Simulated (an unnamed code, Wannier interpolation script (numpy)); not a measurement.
# 1T ReFI monolayer: anisotropy of the anomalous Hall effect, part 2 of 2

Aim: see how the Hall vector of 1T ReFI monolayer follows the direction of the moments.

unnamed code; PBE, plane waves, spinors with spin–orbit coupling; Wannier interpolation.

So far, magnetization (μB): step 3 (relaxation, PBE) 1.000; step 4 (SCF on spinors, the unnamed code, PBE spin-orbit norm-conserving) 0.837.

### Step 7. Berry-phase sums

Level of this step: Wannier interpolation of PBE plane-wave DFT on spinors with spin-orbit coupling, norm-conserving fully relativistic potentials; rigid bands, intrinsic parts; majority spin along the axis (Wannier interpolation script (numpy)).

Now the model is summed over the zone. Several meshes show the convergence; the finer ones use the symmetry of the state to skip equivalent points.

A script picks the subspace from the projections, lowers the spread by a short descent, and takes spin and orbital operators from the orthonormalised projections. Pairs of states closer than 0.02 eV are damped in the spin and orbital sums (the key broadening serves the optics alone). Meshes are rounded to multiples of the Wannier mesh, and the results are averaged over the point group, which imposes its zeros and equalities. The tops of the windows are set anew from the energies on the Wannier mesh. The cell holds 15.9 Å along the normal, vacuum included. Logs give S/cm of that cell; tables and results give the sheet's conductance, and components with a current or field along the normal have no meaning. The axis is that of the majority spin, which the programs print as a positive magnetization.

Contents of berry.in:

```
seed = w
model = projections
fermi_energy = 0.66497
temperature = 300
threads = 4
electrons = 21
moments = 0.000 -0.000 0.593  0.000 -0.000 0.049  0.000 0.000 0.011
meshes = 52 52 1  108 108 1  164 164 1
reduce_mesh = true
outer_window = -23.15 10.28
frozen_window = -23.15 2.91
subspace_iterations = 15
spread_steps = 150
start = atomic
broadening = 0.2
plane = -0.5 -0.5 -0.0  1 0 0  0 1 0
plane_points = 61
node_window = 0.2
node_mesh = 14
tight_binding_limit = true
bands_file = bands.tsv
path = 0 0 0  0.5 0 0  0.33333333 0.33333333 0  0 0 0
check_window = 1.5
```

The run is started by

```
$ python berry.py berry.in
```

Numbers of over 12 decimals in the logs are rounded to 6 here.

Log:

```text
Wannier interpolation of Berry-phase quantities

 bands 56, functions 28, k-points 16 (4 4 1), neighbours 8
 states in the outer window: 44 to 47; frozen: 26 to 26
 subspace: Omega_I = 32.1524 A^2 after 15 iterations; least singular value of the projections 4.73e-01; spread descent 150 steps; share on the trial orbitals 0.9786
 total spread 38.1541 A^2
   n      centre (A)                     spread (A^2)
   1   -0.0001   -0.0002    8.7345     2.6163
   2    0.0001   -0.0009    8.7141     2.7706
   3    0.0000   -0.0443    7.9252     1.6297
   4    0.0004   -0.0532    7.9064     1.7296
   5    0.0008    0.0477    8.0105     1.5441
   6   -0.0008    0.0507    8.0016     1.6002
[...]
sums are averaged over 6 operations of the point group (3 with time reversal)
 Fermi level of the model for 21 electrons at 300 K: 0.6660 eV (+1 meV from the typed one)

 bands on the path within 1.5 eV of the Fermi level: miss against the run's own, r.m.s. 17.7 meV, largest 96 meV (669 levels)
 model ready after 3 s

 anomalous Hall conductivity at the Fermi level (S/cm)
   mesh            T = 0: yz          zx          xy    |  T: yz          zx          xy       seconds   points summed
   52   52    1          0.0         0.0      -243.9  |         0.0         0.0      -233.1       1.1      2704
  108  108    1          0.0         0.0      -240.1  |         0.0         0.0      -233.8       1.0      2176
  164  164    1          0.0         0.0      -239.9  |         0.0         0.0      -233.5       1.9      4816
 mesh 52 52 1: spin Hall z:xy x:yz y:zx    -129.2      -9.8     -15.3; orbital    -134.3     -72.9      38.1; Nernst   0.000   0.000  -0.798
 mesh 108 108 1: spin Hall z:xy x:yz y:zx    -129.5      -9.8     -15.3; orbital    -151.7     -72.8      36.9; Nernst   0.000   0.000  -0.874
 mesh 164 164 1: spin Hall z:xy x:yz y:zx    -129.6      -9.8     -15.3; orbital    -153.0     -72.8      37.0; Nernst   0.000   0.000  -0.885
 without the off-diagonal position elements, mesh 108 108 1, at T:         0.0         0.0      -229.1
 largest part removed by the averaging on the shifted mesh 52 52 1 (noise of model and mesh): ahc 0, shc 5, ohc 25

 at the Fermi level, T = 300 K: states below 21.000, density of states 2.604 /eV a cell
 anomalous Nernst conductivity yz zx xy (A/(m K)):     0.000     0.000    -0.885
 plasma energies xx yy zz (eV):    1.290    1.290    0.000
 spin moment of the model (muB):    0.000    0.000    0.841
 orbital moment about the atoms (muB):   0.0000   0.0000   0.2179
 spin Hall conductivity ((hbar/e) S/cm); rows current, columns field
   x        -8.3        0.0        0.0
             0.0        8.3       -9.8
             0.0       15.3        0.0
   y         0.0        8.3        9.8
             8.3        0.0        0.0
           -15.3        0.0        0.0
   z         0.0     -129.6        0.0
           129.6        0.0        0.0
             0.0        0.0        0.0
 orbital (atom-centred) Hall conductivity ((hbar/e) S/cm); rows current, columns field
   x        46.9        0.0        0.0
             0.0      -46.9      -72.8
             0.0      -37.0        0.0
   y         0.0      -46.9       72.8
           -46.9        0.0        0.0
            37.0        0.0        0.0
   z         0.0     -153.0        0.0
           153.0        0.0        0.0
             0.0        0.0        0.0
 Berry curvature dipole D_ab:   0.0000  -0.0026   0.0000   0.0026   0.0000   0.0000   0.0000   0.0000   0.0000

[...]
curvature map on 61 x 61 points: largest |Omega| x y z (A^2)        1.6        1.5       65.3

 touching points of neighbouring bands within 0.2 eV: 0 found (0 s; the search isn't exhaustive)
    k (fractional)              lower band  E-EF (eV)  Chern number

 done after 9 s
```

Run time: 9.9 s. Hardware: 4 threads of Intel Xeon Platinum 8488C (Sapphire Rapids), shared host; peak memory 0.13 GiB.

The model follows the run's bands within 1.5 eV of the Fermi energy to 18 meV r.m.s. and 96 meV at worst, inside the 50 and 400 meV that were set as limits.

On the meshes from coarse to fine the Hall conductance at 300 K reads -0.959, -0.962 and -0.961 e²/h. The last step changes it by under 1 %, so at the Fermi energy the sum has settled for this model.

On the meshes from coarse to fine the spin Hall component z:xy at 300 K reads -0.532, -0.533 and -0.533 (hbar/e) e²/h. The last step changes it by under 1 %, so at the Fermi energy the sum has settled for this model.

T = 300 K, mesh [164, 164, 1]. Table of anomalous Hall conductivity, xy by shift of the Fermi energy, zero at the neutral filling:

```tsv
shift of the Fermi energy (eV)	anomalous Hall conductivity, xy (e²/h)
-1.50	0.123
-1.35	0.2
-1.20	-1.04
-1.05	-0.651
-0.95	-0.344
-0.80	-0.98
-0.65	-0.803
-0.50	-1.42
-0.35	-0.117
-0.20	-0.584
-0.05	-1.15
0.00	-0.961
0.05	-0.664
0.20	0.051
0.35	0.07
0.50	0.065
0.65	-0.005
0.80	-0.004
0.95	0.072
1.05	-0.15
1.20	-0.177
1.35	0.23
1.50	0.41
```

T = 300 K, mesh [164, 164, 1]. The spin Hall conductivity, z:xy by shift of the Fermi energy, zero at the neutral filling:

```tsv
shift of the Fermi energy (eV)	spin Hall conductivity, z:xy ((hbar/e) e²/h)
-1.50	-0.041
-1.40	-0.087
-1.30	0.036
-1.20	0.444
-1.10	0.619
-1.00	-0.149
-0.90	-0.502
-0.80	-0.811
-0.65	-0.394
-0.55	-0.064
-0.45	-0.089
-0.35	-0.321
-0.25	-0.451
-0.15	-0.658
-0.05	-0.681
0.00	-0.533
0.05	-0.358
0.15	0.001
0.25	0.066
0.35	0.002
0.45	-0.01
0.55	-0.036
0.65	-0.051
0.80	-0.051
0.90	-0.051
1.00	-0.084
1.10	0.105
1.20	0.31
1.30	0.383
1.40	0.725
1.50	0.575
```

### Step 8. SCF on spinors, the unnamed code

The moments are set along another axis, and the chain is run anew.

Starting order: parallel moments, majority spin along (1.00, 0.00, 0.00).

Contents of input.yaml:

```yaml
crystal:
  lattice:
    - [3.7071820553, 0.0, 0.0]
    - [-1.8535910277, 3.2105138364, 0.0]
    - [0.0, 0.0, 15.94]
  atoms:
    - { symbol: Re, position: [0.0, 0.0, 0.5063481725], spin: 2.0, spin_axis: [1.0, 0.0, 0.0] }
    - { symbol: F, position: [0.3333333333, 0.6666666667, 0.5772627362] }
    - { symbol: I, position: [0.6666666667, 0.3333333333, 0.4163890913] }
kpoints:
  mp_grid: { grid: [7, 7, 1] }
  band_path:
    path:
      - [0.0, 0.0, 0.0]
      - [0.5, 0.0, 0.0]
      - [0.3333333333, 0.3333333333, 0.0]
      - [0.0, 0.0, 0.0]
    npoints: 15
scf:
  occupations: { method: fermi_dirac, width: 0.05 }
  n_extra_bands: 9
  max_iter: 120
  lower_state_search: "off"
hamiltonian:
  xc: pbe
  pseudopotentials: { kind: nc_fr }
magnetization:
  noncollinear: true
  spin_orbit: true
basis:
  ecutwfc: 910.0
output:
  write_bands: true
  eigenvalues: true
checkpoint:
  write: ck
```

The run is started by

```
$ dft run input.yaml --threads 4 --pin off --max-ram 10240MiB --backend cpu --events-out ev --progress --plain --runs-dir out
```

Log:

```text
[...]
Crystal: 3 atoms, lattice volume = 189.717 Å³
Basis set: ecut = 910 eV, 11713 PW (Γ)
Bands: 38, of which v1, the nominal top of the filled ones, is band 29 counted from 1 (28 counted from 0)
Symmetry: 2 space group operations
[...]
k-points: 28 of 49
Projection manifold: j_resolved (fully-relativistic pseudo-atomic orbitals)
[...]
k-point 0: bands = [... 25 lower, -0.7545, -0.3811, -0.3094, 0.0252, 0.3677, 2.1182, 2.2535, 2.6750, ... 5 higher]
  k-point 1: bands = [... 25 lower, -0.5154, -0.3251, -0.1000, 0.1748, 0.4203, 1.8304, 2.3212, 2.5634, ... 5 higher]
  k-point 2: bands = [... 25 lower, -0.5132, -0.1196, 0.2777, 0.4008, 0.5714, 1.4399, 1.9950, 2.4848, ... 5 higher]
  k-point 27: bands = [... 25 lower, -0.2067, -0.0557, 0.1339, 0.4584, 0.9891, 1.6480, 2.0841, 2.2185, ... 5 higher]
[key lines of the parts left out:]
SCF converged after 18 iterations
Magnetization: |M| = 0.8368 μB,  M = (+0.8368, +0.0000, -0.0000) μB
Free energy (F): -3386.151654 eV
Fermi energy:    0.679728 eV
```

Run time: 1.7 min. Hardware: 4 threads; peak memory 2.4 GiB.

This step gave:

```
Fermi energy  : 0.6797 eV
magnetization : 0.8368 μB
```

The run ends ferromagnetic, in the typed pattern.

### Step 9. Wannier functions

The Wannier step is made anew for this run.

Trial orbitals: Re 6s, Re 5d, F 2s, F 2p, I 5s and I 5p (28 spinor functions). The windows are counted from the Fermi energy of the run before: outer to 10.0 eV above it, frozen to 1.8 eV.

input.yaml, the sections that differ from step 8:

```yaml
kpoints:
  mp_grid: { grid: [7, 7, 1] }
checkpoint:
  read: ck
  post_process_only: true
output:
  wannier:
    kmesh: [4, 4, 1]
    projections:
      - { species: Re, l: s, shell: 6 }
      - { species: Re, l: d, shell: 5 }
      - { species: F, l: s, shell: 2 }
      - { species: F, l: p, shell: 2 }
      - { species: I, l: s, shell: 5 }
      - { species: I, l: p, shell: 5 }
    seedname: w
    disentanglement: { window: [-23.16, 10.68], frozen_window: [-23.16, 2.49] }
# crystal, scf, hamiltonian, magnetization, basis: as in step 8
```

Log:

```text
[...]
Crystal: 3 atoms, lattice volume = 189.717 Å³
Basis set: ecut = 910 eV, 11713 PW (Γ)
Bands: 38, of which v1, the nominal top of the filled ones, is band 29 counted from 1 (28 counted from 0)
Symmetry: 2 space group operations
[...]
k-points: 28 of 49
Projection manifold: j_resolved (fully-relativistic pseudo-atomic orbitals)
[...]
--- Band table (eV; the first three rows and the last of 28) ---
  k-point 0: bands = [... 25 lower, -0.7545, -0.3811, -0.3094, 0.0252, 0.3677, 2.1182, 2.2535, 2.6750, ... 5 higher]
  k-point 1: bands = [... 25 lower, -0.5154, -0.3251, -0.1000, 0.1748, 0.4203, 1.8304, 2.3212, 2.5634, ... 5 higher]
  k-point 2: bands = [... 25 lower, -0.5132, -0.1196, 0.2777, 0.4008, 0.5714, 1.4399, 1.9950, 2.4848, ... 5 higher]
  k-point 27: bands = [... 25 lower, -0.2067, -0.0557, 0.1339, 0.4584, 0.9891, 1.6480, 2.0841, 2.2185, ... 5 higher]
[key lines of the parts left out:]
Magnetization: |M| = 0.8368 μB,  M = (+0.8368, +0.0000, -0.0000) μB
Free energy (F): -3386.151654 eV
Fermi energy:    0.679728 eV
```

The job ended after 73 s (4 threads; peak memory 1.8 GiB; 4.7 min of CPU time).

The run warns that some states missed the solver's threshold; the test on the path below shows whether that reached the model.

The run wrote the overlaps, projections and energies for the next step.

### Step 10. Berry-phase sums

The script again builds its own model from the overlaps and sums it.

Contents of berry.in:

```
seed = w
model = projections
fermi_energy = 0.67973
temperature = 300
threads = 4
electrons = 21
moments = 0.594 0.000 -0.000  0.048 0.000 -0.000  0.011 0.000 -0.000
meshes = 52 52 1  108 108 1  164 164 1
reduce_mesh = true
outer_window = -23.16 10.29
frozen_window = -23.16 2.87
subspace_iterations = 15
spread_steps = 150
start = atomic
broadening = 0.1
plane = -0.5 -0.5 -0.0  1 0 0  0 1 0
plane_points = 61
node_window = 0.2
node_mesh = 14
tight_binding_limit = true
bands_file = bands.tsv
path = 0 0 0  0.5 0 0  0.33333333 0.33333333 0  0 0 0
check_window = 1.5
```

The run is started by

```
$ python berry.py berry.in
```

Log:

```text
Wannier interpolation of Berry-phase quantities

 bands 56, functions 28, k-points 16 (4 4 1), neighbours 8
 states in the outer window: 44 to 47; frozen: 25 to 26
 subspace: Omega_I = 32.1318 A^2 after 15 iterations; least singular value of the projections 4.73e-01; spread descent 150 steps; share on the trial orbitals 0.9787
 total spread 38.0625 A^2
   n      centre (A)                     spread (A^2)
   1    0.0020   -0.0007    8.7232     2.6969
   2   -0.0020   -0.0007    8.7232     2.6969
   3   -0.0007   -0.0440    7.9107     1.6804
   4    0.0007   -0.0440    7.9107     1.6804
   5    0.0087    0.0485    8.0084     1.5740
   6   -0.0087    0.0485    8.0084     1.5740
[...]
sums are averaged over 2 operations of the point group (0 with time reversal)
 Fermi level of the model for 21 electrons at 300 K: 0.6833 eV (+4 meV from the typed one)

 bands on the path within 1.5 eV of the Fermi level: miss against the run's own, r.m.s. 22.3 meV, largest 185 meV (673 levels)
 model ready after 4 s

 anomalous Hall conductivity at the Fermi level (S/cm)
   mesh            T = 0: yz          zx          xy    |  T: yz          zx          xy       seconds   points summed
   52   52    1         -9.7         0.0         0.0  |        -9.6         0.0         0.0       2.5      2704
  108  108    1         -9.8         0.0         0.0  |        -9.6         0.0         0.0       2.6      6048
  164  164    1         -9.9         0.0         0.0  |        -9.6         0.0         0.0       5.4     13776
 mesh 52 52 1: spin Hall z:xy x:yz y:zx     -73.3     -10.1     -12.3; orbital    -273.5     -70.7      57.2; Nernst  -0.014   0.000   0.000
 mesh 108 108 1: spin Hall z:xy x:yz y:zx     -73.3     -10.1     -12.3; orbital    -273.5     -70.7      57.2; Nernst  -0.014   0.000   0.000
 mesh 164 164 1: spin Hall z:xy x:yz y:zx     -73.3     -10.1     -12.3; orbital    -273.5     -70.7      57.2; Nernst  -0.014   0.000   0.000
 without the off-diagonal position elements, mesh 108 108 1, at T:        -1.6         0.0         0.0
 largest part removed by the averaging on the shifted mesh 52 52 1 (noise of model and mesh): ahc 0, shc 0, ohc 0

 at the Fermi level, T = 300 K: states below 21.000, density of states 2.032 /eV a cell
 anomalous Nernst conductivity yz zx xy (A/(m K)):    -0.014     0.000     0.000
 plasma energies xx yy zz (eV):    1.270    1.307    0.000
 spin moment of the model (muB):    0.844    0.000    0.000
 orbital moment about the atoms (muB):   0.1824   0.0000   0.0000
 spin Hall conductivity ((hbar/e) S/cm); rows current, columns field
   x       -17.5        0.0        0.0
             0.0      -40.0      -10.1
             0.0       12.1        0.0
   y         0.0      -10.6        9.3
            15.5        0.0        0.0
           -12.3        0.0        0.0
   z         0.0      -73.3        0.1
            88.8        0.0        0.0
            -2.0        0.0        0.0
 orbital (atom-centred) Hall conductivity ((hbar/e) S/cm); rows current, columns field
   x       125.3        0.0        0.0
             0.0     -138.5      -70.7
             0.0      -30.3       -0.1
   y         0.0     -182.1       72.1
          -106.5        0.0        0.0
            57.2        0.0        0.0
   z         0.0     -273.5        1.8
           346.7        0.0        0.0
           -37.3        0.0        0.0
 Berry curvature dipole D_ab:   0.0000  -0.0023   0.0116   0.0019   0.0000   0.0000   0.0000   0.0000   0.0000

[...]
curvature map on 61 x 61 points: largest |Omega| x y z (A^2)        1.5        1.5       67.8

 touching points of neighbouring bands within 0.2 eV: 0 found (0 s; the search isn't exhaustive)
    k (fractional)              lower band  E-EF (eV)  Chern number

 done after 18 s
```

Run time: 19 s. Hardware: 4 threads; peak memory 0.13 GiB; 56 s of CPU time.

The model follows the run's bands within 1.5 eV of the Fermi energy to 22 meV r.m.s. and 185 meV at worst, inside the 50 and 400 meV that were set as limits.

The magnetic point group allows no Hall current in the plane, so the Hall and Nernst sums vanish at every filling.

### Step 11. Side by side

```tsv
run	Hall conductance, xy (e²/h)	miss along the path near the Fermi energy, r.m.s. (eV)	core-minutes
spin along (0.00, 0.00, 1.00)	-0.961	0.0177	7.7
spin along (1.00, 0.00, 0.00)	0	0.0223	13
```

### Step 12. Results

```
Hall conductance, xy, spin along (0.00, 0.00, 1.00) : -0.961 e²/h, in doubt
Hall conductance, xy, spin along (1.00, 0.00, 0.00) : 0 e²/h
```

The sheet's Hall conductance is -0.961 e²/h with the spin along the normal and 0 e²/h with it in the plane, where the symmetry of this direction forbids it at every filling. In doubt for spin along (0.00, 0.00, 1.00): the Hall value (on a common mesh another Wannier model of this state gives -0.628 against -0.962 for one component). Some of the Wannier steps also ran the program's own minimisation, which adds to their cost and isn't used in the sums. The free energy is lowest for spin along (1.00, 0.00, 0.00), by 12 meV a cell; on these meshes that difference is a rough guide at best. Only the intrinsic part is computed; wherever there are carriers, scattering adds side-jump and skew parts of either sign. The typed magnetic state was kept; it was not shown to be the lowest, and a real sample may order otherwise. Without a Hubbard U, semilocal functionals describe the d shells of such compounds poorly.

[Logs and program files are shortened in this print: banners, set-up blocks, solver, clock and traceback lines can be left out without a mark of their own.]

[Logs are printed without paths, hosts, clocks, repeated set-up lines and the standing remarks that a program may print on its own settings, such as how far it seeks lower states.]

[Hosts, paths, dates, database ids (printed as entryN), source tags and the programs' standing remarks are cut or masked in the printed files.]

[Where a cell is said to come from a database of computed structures, the database is the Materials Project.]

[Lattice constants of own cells that a recipe calls measured were typed without a cited source.]
